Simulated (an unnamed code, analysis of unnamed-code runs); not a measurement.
# A hop of H in Zn3SbN3 (Cm), charge 0

Wanted: path and barrier of a jump of H in Zn3SbN3 (Cm) at charge 0. The case: H transfer from N to N, in a cell of 56 host atoms with 1 H put in.

Main program and level: unnamed code; plane-wave PAW DFT, PBEsol; nudged elastic band between two relaxed defect structures.

## 1. The structure

The cell holds 57 atoms: 24 Zn, 8 Sb, 24 N and 1 H. Its edges and angles: a = 9.402 Å, b = 9.402 Å, c = 11.075 Å, α = 114.5°, β = 114.5°, γ = 88.1°. It derives from Zn3SbN3 (space group Cm). Nearest the centre at fractional (0.412, 0.412, 0.350): H57 at 0.51 Å, Sb4 at 1.37 Å, N33 at 1.54 Å, N20 at 1.54 Å, Zn3 at 2.46 Å, Zn2 at 2.46 Å, Zn31 at 2.65 Å, Zn16 at 2.65 Å.

Structure file:

```xyz
57
Lattice="6.7597 -6.5343 0.0061 6.7597 6.5343 0.0061 -6.3964 0.0000 9.0407" Properties=species:S:1:pos:R:3 pbc="T T T"
Zn   -0.4041    0.0000    3.9840
Zn    1.6064   -1.4483    2.1727
Zn    1.6064    1.4483    2.1727
Sb    3.1510    0.0000    4.5261
N    -0.0531    1.7319    3.1623
N    -0.0531   -1.7319    3.1623
N     1.4415    0.0000    0.8548
Zn   -3.6023    0.0000    8.5043
Zn   -1.5918   -1.4483    6.6930
Zn   -1.5918    1.4483    6.6930
Sb   -0.0471    0.0000    9.0464
N    -3.2513    1.7319    7.6827
N    -3.2513   -1.7319    7.6827
N    -1.7566    0.0000    5.3751
Zn    2.9758    3.2672    3.9871
Zn    4.9862    1.8189    2.1758
Zn    4.9862    4.7155    2.1758
Sb    6.5309    3.2672    4.5292
N     3.3267    4.9991    3.1654
N     3.3267    1.5352    3.1654
N     4.8214    3.2672    0.8578
Zn   -0.2224    3.2672    8.5074
Zn    1.7880    1.8189    6.6961
Zn    1.7880    4.7155    6.6961
Sb    3.3327    3.2672    9.0495
N     0.1286    4.9991    7.6857
N     0.1286    1.5352    7.6857
N     1.6232    3.2672    5.3782
Zn    2.9758   -3.2672    3.9871
Zn    4.9862   -4.7155    2.1758
Zn    4.9862   -1.8189    2.1758
Sb    6.5309   -3.2672    4.5292
N     3.3267   -1.5352    3.1654
N     3.3267   -4.9991    3.1654
N     4.8214   -3.2672    0.8578
Zn   -0.2224   -3.2672    8.5074
Zn    1.7880   -4.7155    6.6961
Zn    1.7880   -1.8189    6.6961
Sb    3.3327   -3.2672    9.0495
N     0.1286   -1.5352    7.6857
N     0.1286   -4.9991    7.6857
N     1.6232   -3.2672    5.3782
Zn    6.3557    0.0000    3.9901
Zn    8.3661   -1.4483    2.1788
Zn    8.3661    1.4483    2.1788
Sb    9.9108    0.0000    4.5322
N     6.7066    1.7319    3.1684
N     6.7066   -1.7319    3.1684
N     8.2013    0.0000    0.8609
Zn    3.1575    0.0000    8.5105
Zn    5.1679   -1.4483    6.6992
Zn    5.1679    1.4483    6.6992
Sb    6.7126    0.0000    9.0526
N     3.5084    1.7319    7.6888
N     3.5084   -1.7319    7.6888
N     5.0031    0.0000    5.3812
H     3.3272   -0.5073    3.1698
```

The cell's shortest repeat is 9.4 Å.

## 2. Relaxation of the start point, charge 0

The ends come first: from an unrelaxed start the top is counted from too high an energy, and the barrier comes out too low. Small random displacements break the symmetry of the ideal sites, so that the defect can distort if it gains by it. The cell holds an odd number of electrons, so the run is spin-polarised with the moment held at 1 μB.

Input file q0_M1.start/input.yaml:

```yaml
crystal:
  lattice:
    - [6.75971426, -6.53433939, 0.00612541]
    - [6.75971426, 6.53433939, 0.00612541]
    - [-6.39637934, 0.0, 9.04065438]
  atoms:
    - { symbol: Zn, position: [0.17849326, 0.17849326, 0.44043488] }
    - { symbol: Zn, position: [0.34319894, 0.12155238, 0.24001245] }
    - { symbol: Zn, position: [0.12155238, 0.34319894, 0.24001245] }
    - { symbol: Sb, position: [0.46963901, 0.46963901, 0.50000293] }
    - { symbol: "N", position: [0.02893677, 0.29398648, 0.34957044] }
    - { symbol: "N", position: [0.29398648, 0.02893677, 0.34957044] }
    - { symbol: "N", position: [0.15126316, 0.15126316, 0.09434241] }
    - { symbol: Zn, position: [0.17849326, 0.17849326, 0.94043488] }
    - { symbol: Zn, position: [0.34319894, 0.12155238, 0.74001245] }
    - { symbol: Zn, position: [0.12155238, 0.34319894, 0.74001245] }
    - { symbol: Sb, position: [0.46963901, 0.46963901, 1.00000293] }
    - { symbol: "N", position: [0.02893677, 0.29398648, 0.84957044] }
    - { symbol: "N", position: [0.29398648, 0.02893677, 0.84957044] }
    - { symbol: "N", position: [0.15126316, 0.15126316, 0.59434241] }
    - { symbol: Zn, position: [0.17849326, 0.67849326, 0.44043488] }
    - { symbol: Zn, position: [0.34319894, 0.62155238, 0.24001245] }
    - { symbol: Zn, position: [0.12155238, 0.84319894, 0.24001245] }
    - { symbol: Sb, position: [0.46963901, 0.96963901, 0.50000293] }
    - { symbol: "N", position: [0.02893677, 0.79398648, 0.34957044] }
    - { symbol: "N", position: [0.29398648, 0.52893677, 0.34957044] }
    - { symbol: "N", position: [0.15126316, 0.65126316, 0.09434241] }
    - { symbol: Zn, position: [0.17849326, 0.67849326, 0.94043488] }
    - { symbol: Zn, position: [0.34319894, 0.62155238, 0.74001245] }
    - { symbol: Zn, position: [0.12155238, 0.84319894, 0.74001245] }
    - { symbol: Sb, position: [0.46963901, 0.96963901, 1.00000293] }
    - { symbol: "N", position: [0.02893677, 0.79398648, 0.84957044] }
    - { symbol: "N", position: [0.29398648, 0.52893677, 0.84957044] }
    - { symbol: "N", position: [0.15126316, 0.65126316, 0.59434241] }
    - { symbol: Zn, position: [0.67849326, 0.17849326, 0.44043488] }
    - { symbol: Zn, position: [0.84319894, 0.12155238, 0.24001245] }
    - { symbol: Zn, position: [0.62155238, 0.34319894, 0.24001245] }
    - { symbol: Sb, position: [0.96963901, 0.46963901, 0.50000293] }
    - { symbol: "N", position: [0.52893677, 0.29398648, 0.34957044] }
    - { symbol: "N", position: [0.79398648, 0.02893677, 0.34957044] }
    - { symbol: "N", position: [0.65126316, 0.15126316, 0.09434241] }
    - { symbol: Zn, position: [0.67849326, 0.17849326, 0.94043488] }
    - { symbol: Zn, position: [0.84319894, 0.12155238, 0.74001245] }
    - { symbol: Zn, position: [0.62155238, 0.34319894, 0.74001245] }
    - { symbol: Sb, position: [0.96963901, 0.46963901, 1.00000293] }
    - { symbol: "N", position: [0.52893677, 0.29398648, 0.84957044] }
    - { symbol: "N", position: [0.79398648, 0.02893677, 0.84957044] }
    - { symbol: "N", position: [0.65126316, 0.15126316, 0.59434241] }
    - { symbol: Zn, position: [0.67849326, 0.67849326, 0.44043488] }
    - { symbol: Zn, position: [0.84319894, 0.62155238, 0.24001245] }
    - { symbol: Zn, position: [0.62155238, 0.84319894, 0.24001245] }
    - { symbol: Sb, position: [0.96963901, 0.96963901, 0.50000293] }
    - { symbol: "N", position: [0.52893677, 0.79398648, 0.34957044] }
    - { symbol: "N", position: [0.79398648, 0.52893677, 0.34957044] }
    - { symbol: "N", position: [0.65126316, 0.65126316, 0.09434241] }
    - { symbol: Zn, position: [0.67849326, 0.67849326, 0.94043488] }
    - { symbol: Zn, position: [0.84319894, 0.62155238, 0.74001245] }
    - { symbol: Zn, position: [0.62155238, 0.84319894, 0.74001245] }
    - { symbol: Sb, position: [0.96963901, 0.96963901, 1.00000293] }
    - { symbol: "N", position: [0.52893677, 0.79398648, 0.84957044] }
    - { symbol: "N", position: [0.79398648, 0.52893677, 0.84957044] }
    - { symbol: "N", position: [0.65126316, 0.65126316, 0.59434241] }
    - { symbol: H, position: [0.450541, 0.372911, 0.350058] }
basis:
  ecutwfc: 420
  xc_grid: 2
hamiltonian:
  xc: pbesol
kpoints:
  mp_grid: { grid: [1, 1, 1], shift: [0.25, 0.25, 0.25] }
magnetization:
  spin_polarized: true
  initial_magnetization: 1
  spin_locking: { lock_magnetization: hard }
scf:
  occupations: { method: fixed }
  max_iter: 120
output:
  forces: true
relax:
  f_tol: 0.02
  max_steps: 70
  random_displacement: { amplitude: 0.03, seed: 5155 }
```

Launch:

```console
dft run input.yaml --threads 32 --pin off --max-ram 84787MiB --backend cuda --events-out ev --progress --plain --runs-dir out --max-vram 78GiB
```

Numbers of over 12 decimals in the logs are rounded to 6 here.

Log:

```text
[... repeated set-up lines and file paths are left out, and long positions are rounded to six places ...]
The last accepted step is kept in <dir> (removed where the run ends without a failure and the disk answers)
Engine: dft, aarch64-unknown-linux-gnu
Pseudopotentials: kind: paw
Pseudopotential: Zn, paw, valence charge 12, recommended cutoff 420 eV (normal), Zn.paw
Pseudopotential: Sb, paw, valence charge 15, recommended cutoff 420 eV (normal), Sb.paw
Pseudopotential: N, paw, valence charge 5, recommended cutoff 420 eV (normal), N.paw
Pseudopotential: H, paw, valence charge 1, recommended cutoff 420 eV (normal), H.paw
Functional definition: PBEsol
  exchange = pbesol_x
  correlation = pbesol_c
[...]
Crystal: 57 atoms, lattice volume = 799.168 Å³
Basis set: ecut = 420 eV, 15649 PW (Γ), exchange–correlation on 128×128×150 points (8 copies of the dense FFT grid, shifted against one another)
Bands: 322, of which v1, the nominal top of the filled ones, is band 265 counted from 1 (264 counted from 0)
Symmetry: 1 space group operations
k-points: 1
Non-local potential: Zn, projectors of the file, l = 0: 2, l = 1: 2, l = 2: 3, l = 3: 1
Non-local potential: Sb, projectors of the file, l = 0: 2, l = 1: 2, l = 2: 2, l = 3: 2
Non-local potential: N, projectors of the file, l = 0: 2, l = 1: 2, l = 2: 1
Non-local potential: H, projectors of the file, l = 0: 2, l = 1: 1
PAW form: soft (Blöchl's): semilocal exchange-correlation on the pseudo side does not see the compensation charge
PAW frozen core: Zn, regenerated for the run's functional, and the local potential with it (the file was generated under x = pbe(κ = 0.804, μ = 0.219515), c = pbe(β = 0.066725))
PAW frozen core: Sb, regenerated for the run's functional, and the local potential with it (the file was generated under x = pbe(κ = 0.804, μ = 0.219515), c = pbe(β = 0.066725))
PAW frozen core: N, regenerated for the run's functional, and the local potential with it (the file was generated under x = pbe(κ = 0.804, μ = 0.219515), c = pbe(β = 0.066725))
PAW one-centre angular grid: Zn, 590 points (default); XC on 64 Gauss nodes
PAW one-centre angular grid: Sb, 590 points (default); XC on 64 Gauss nodes
PAW one-centre angular grid: N, 110 points (default); XC on 64 Gauss nodes
PAW one-centre angular grid: H, 110 points (default); XC on 64 Gauss nodes
Initial density: superposition of atomic densities (chi_scale 0.1, normalization cell, long waves kept (reshape's long-wave potential 0.07 eV rms))
Starting moments: Σ|m| = 1 μB on 57 of 57 sites
Initial wavefunctions: pseudopotential atomic-orbital guess
[...]
Functional: x = pbesol(κ = 0.804, μ = 0.123457), c = pbesol(β = 0.046)
SCF iter   1: F=—  HF=-139117.029624 eV  |F-HF|=—  |Δ(HF+E_count)|=         —  Δρ=4.13e-2 (↑3.96e-2 ↓4.13e-2)  dr2=6.85e1  dr2_m=1.92e-2  M=1.000 μB ∫|m|=1.005 μB  β_m=0.30  ethr=3.10e-3  ⟨swp⟩=4.0  Hψ=2166  notcnv=0  defer=102
preconditioner: auto → Resta (q_TF=auto, 2.547 Å⁻¹)  ε∞=5.2  [insulator: Δε(μ)=0.121 eV  Ē_g=14.743 eV  n_scr=226 (ndim 8)  ℏωp=30.2 eV  f_vac=0.005  ε∞_Penn≈5.2]
spin=Collinear: Resta preconditioning applied to the charge; magnetization (m = ρ↑ − ρ↓) channel mixes plain (no charge-response kernel on spin).
SCF iter   2: F=—  HF=-139103.260397 eV  |F-HF|=—  |Δ(HF+E_count)|=    1.38e1  Δρ=2.13e-2 (↑2.02e-2 ↓2.13e-2)  dr2=1.92e1  dr2_m=1.07e-2  M=1.000 μB ∫|m|=1.008 μB  β_m=0.43  ethr=3.10e-3  ⟨swp⟩=3.0  Hψ=1170  notcnv=0  defer=102
[...]
SCF iter  10: F=-139097.851070 eV  HF=-139097.851073 eV  |F-HF|=3.30e-6  |Δ(HF+E_count)|=   9.47e-6  Δρ=1.40e-5 (↑1.40e-5 ↓1.39e-5)  dr2=6.17e-6  dr2_m=2.99e-9  M=1.000 μB ∫|m|=1.056 μB  ethr=1.89e-9  ⟨swp⟩=3.0  Hψ=2172  notcnv=0
SCF 1 converged in 10 iterations: F = -139097.851070 eV  dr2 = 6.17e-6
  greatest PAW one-centre occupation: 0.998 electrons in one spin orbital (limit 2), on the Sb atom at site 3 (counted from 0), in its partial waves of l = 2
relax step   1: F+E_penalty+E_count = -139097.85106951 eV  Δ(F+E_penalty+E_count) = +0.000e0 eV  max|allowed force component| = 9.949e0 eV/Å  Δτ_max = 0.0000 Å  (10 SCF iters, dr2 threshold 1.00e-5 eV, accepted)
[...]
Starting moments: Σ|m| = 1 μB on 57 of 57 sites; this step starts from the density that it was given
[...]
SCF 2 converged in 7 iterations: F = -139100.119967 eV  dr2 = 1.67e-5
[...]
SCF 3 converged in 7 iterations: F = -139100.475187 eV  dr2 = 6.56e-6
[...]
SCF 4 converged in 6 iterations: F = -139100.817102 eV  dr2 = 8.98e-6
[...]
SCF 5 converged in 7 iterations: F = -139100.894367 eV  dr2 = 9.87e-6
[...]
SCF 6 converged in 6 iterations: F = -139100.948672 eV  dr2 = 3.93e-6
[...]
SCF 7 converged in 5 iterations: F = -139100.962795 eV  dr2 = 7.52e-6
[...]
SCF 8 converged in 7 iterations: F = -139100.970825 eV  dr2 = 5.12e-6
[...]
SCF 9 converged in 6 iterations: F = -139101.050853 eV  dr2 = 1.38e-5
[...]
SCF 10 converged in 9 iterations: F = -139100.850739 eV  dr2 = 2.01e-7
[...]
SCF 11 converged in 10 iterations: F = -139101.059884 eV  dr2 = 4.68e-8
[...]
SCF 12 converged in 7 iterations: F = -139101.060450 eV  dr2 = 2.43e-8
[...]
SCF 13 converged in 6 iterations: F = -139101.060697 eV  dr2 = 6.73e-8
[...]
SCF converged after 6 iterations
[...]
atoms:
    - { symbol: Zn, position: [0.180477, 0.179135, 0.441318] }
    - { symbol: Zn, position: [0.336759, 0.102515, 0.227222] }
    - { symbol: Zn, position: [0.125511, 0.341446, 0.246231] }
    - { symbol: Sb, position: [0.454735, 0.497182, 0.540375] }
    - { symbol: N, position: [0.028974, 0.296130, 0.354799] }
    - { symbol: N, position: [0.292511, 0.026107, 0.348563] }
    - { symbol: N, position: [0.150120, 0.154252, 0.095009] }
    - { symbol: Zn, position: [0.179645, 0.181191, 0.942449] }
    - { symbol: Zn, position: [0.341476, 0.122841, 0.741030] }
    - { symbol: Zn, position: [0.123154, 0.346222, 0.742862] }
    - { symbol: Sb, position: [0.471364, 0.471414, 1.001092] }
    - { symbol: N, position: [0.029437, 0.296034, 0.851337] }
    - { symbol: N, position: [0.295707, 0.031540, 0.853003] }
    - { symbol: N, position: [0.152620, 0.155921, 0.595975] }
    - { symbol: Zn, position: [0.171986, 0.682860, 0.443783] }
    - { symbol: Zn, position: [0.340340, 0.624681, 0.249928] }
    - { symbol: Zn, position: [0.119694, 0.842248, 0.243006] }
    - { symbol: Sb, position: [0.472444, 0.973608, 0.502231] }
    - { symbol: N, position: [0.025217, 0.798126, 0.353344] }
    - { symbol: N, position: [0.293664, 0.531238, 0.361408] }
    - { symbol: N, position: [0.152823, 0.651527, 0.099904] }
    - { symbol: Zn, position: [0.179188, 0.681097, 0.946974] }
    - { symbol: Zn, position: [0.341590, 0.624907, 0.742927] }
    - { symbol: Zn, position: [0.122589, 0.847281, 0.747644] }
    - { symbol: Sb, position: [0.475616, 0.973738, 1.002919] }
    - { symbol: N, position: [0.028608, 0.794796, 0.854847] }
    - { symbol: N, position: [0.293489, 0.532820, 0.854276] }
    - { symbol: N, position: [0.146550, 0.657799, 0.598673] }
    - { symbol: Zn, position: [0.670846, 0.183969, 0.433937] }
    - { symbol: Zn, position: [0.847432, 0.116276, 0.238953] }
    - { symbol: Zn, position: [0.638018, 0.337050, 0.220481] }
    - { symbol: Sb, position: [0.968443, 0.472045, 0.504386] }
    - { symbol: N, position: [0.523288, 0.257583, 0.298041] }
    - { symbol: N, position: [0.791524, 0.030357, 0.349617] }
    - { symbol: N, position: [0.665511, 0.141654, 0.083169] }
    - { symbol: Zn, position: [0.679616, 0.178483, 0.929945] }
    - { symbol: Zn, position: [0.845970, 0.120307, 0.732189] }
    - { symbol: Zn, position: [0.624152, 0.341589, 0.739313] }
    - { symbol: Sb, position: [0.969479, 0.468886, 1.002655] }
    - { symbol: N, position: [0.526377, 0.295316, 0.846540] }
    - { symbol: N, position: [0.796487, 0.028563, 0.842369] }
    - { symbol: N, position: [0.653237, 0.155289, 0.589838] }
    - { symbol: Zn, position: [0.669428, 0.669551, 0.442095] }
    - { symbol: Zn, position: [0.840134, 0.627250, 0.244691] }
    - { symbol: Zn, position: [0.620565, 0.843621, 0.242988] }
    - { symbol: Sb, position: [0.968051, 0.976934, 0.503822] }
    - { symbol: N, position: [0.528565, 0.792189, 0.353089] }
    - { symbol: N, position: [0.792868, 0.531212, 0.353193] }
    - { symbol: N, position: [0.652270, 0.654778, 0.096068] }
    - { symbol: Zn, position: [0.679023, 0.681043, 0.942314] }
    - { symbol: Zn, position: [0.843042, 0.622956, 0.744062] }
    - { symbol: Zn, position: [0.623088, 0.850189, 0.744690] }
    - { symbol: Sb, position: [0.966652, 0.973769, 1.000165] }
    - { symbol: N, position: [0.530633, 0.797656, 0.852448] }
    - { symbol: N, position: [0.793933, 0.529151, 0.852947] }
    - { symbol: N, position: [0.647398, 0.651270, 0.601552] }
    - { symbol: H, position: [0.470475, 0.354769, 0.331586] }
```

Run time: 9.1 s. Hardware: 1 × NVIDIA GB200 with 32 threads of Arm Neoverse V2, shared host; peak memory 1.4 GiB; 43 s of CPU time.

Relaxation path:

| step | energy less that of the first step (eV) | largest force component (eV/Å) |
| --- | --- | --- |
| 1 | 0.0000 | 9.9486 |
| 2 | -2.2689 | 2.8151 |
| 3 | -2.6241 | 1.6775 |
| 4 | -2.9660 | 0.7606 |
| 5 | -3.0433 | 0.5087 |
| 6 | -3.0976 | 0.2429 |
| 7 | -3.1117 | 0.2622 |
| 8 | -3.1198 | 1.6866 |
| 9 | -3.1998 | 0.1963 |
| 10 | -2.9997 | 0.8560 |
| 11 | -3.2088 | 0.0386 |
| 12 | -3.2094 | 0.0205 |
| 13 | -3.2096 | 0.0101 |

Relaxation step 10 was tried and not accepted.

The atoms that moved most (Å, from the sites as typed, ahead of the random displacement, the mean shift of all atoms taken out):

| atom | dx | dy | dz | length |
| --- | --- | --- | --- | --- |
| N33 | 0.045 | -0.204 | -0.472 | 0.516 |
| Sb4 | -0.173 | 0.274 | 0.359 | 0.484 |
| H57 | 0.130 | -0.252 | -0.173 | 0.332 |
| Zn31 | 0.194 | -0.151 | -0.183 | 0.306 |
| N35 | 0.103 | -0.159 | -0.107 | 0.217 |
| Zn2 | -0.091 | -0.085 | -0.122 | 0.174 |
| Zn43 | -0.133 | -0.002 | 0.009 | 0.133 |
| Zn36 | 0.074 | -0.011 | -0.101 | 0.126 |

Neighbours of H57 at the end:

| atom | distance (Å) |
| --- | --- |
| N33 | 1.030 |
| Sb4 | 2.205 |
| Zn2 | 2.294 |
| N20 | 2.332 |
| Zn31 | 2.333 |
| Zn29 | 2.635 |
| N56 | 2.958 |
| Zn3 | 2.969 |

Among the bonds that opened: N33–Sb4 2.06 to 3.00 Å.

Read from the output:

| Item | Value |
| --- | --- |
| free energy | -139101.0607 eV |
| total moment | 1 μB |
| integral of the absolute spin density | 1.081 μB |
| spin contamination | 0.001813 |
| r.m.s. move of the farther half of the atoms | 0.05283 Å |
| largest move from the ideal geometry of this structure, a common shift of the far atoms taken out | 0.5291 Å |

The relaxation gained 3.210 eV and ended with a largest force component of 0.010 eV/Å.

[end of part 1 of 5]

[Logs are printed without paths, hosts, clocks, repeated set-up lines and the standing remarks that a program may print on its own settings, such as how far it seeks lower states.]

[Hosts, paths, dates, database ids (printed as entryN), source tags and the programs' standing remarks are cut or masked in the printed files.]
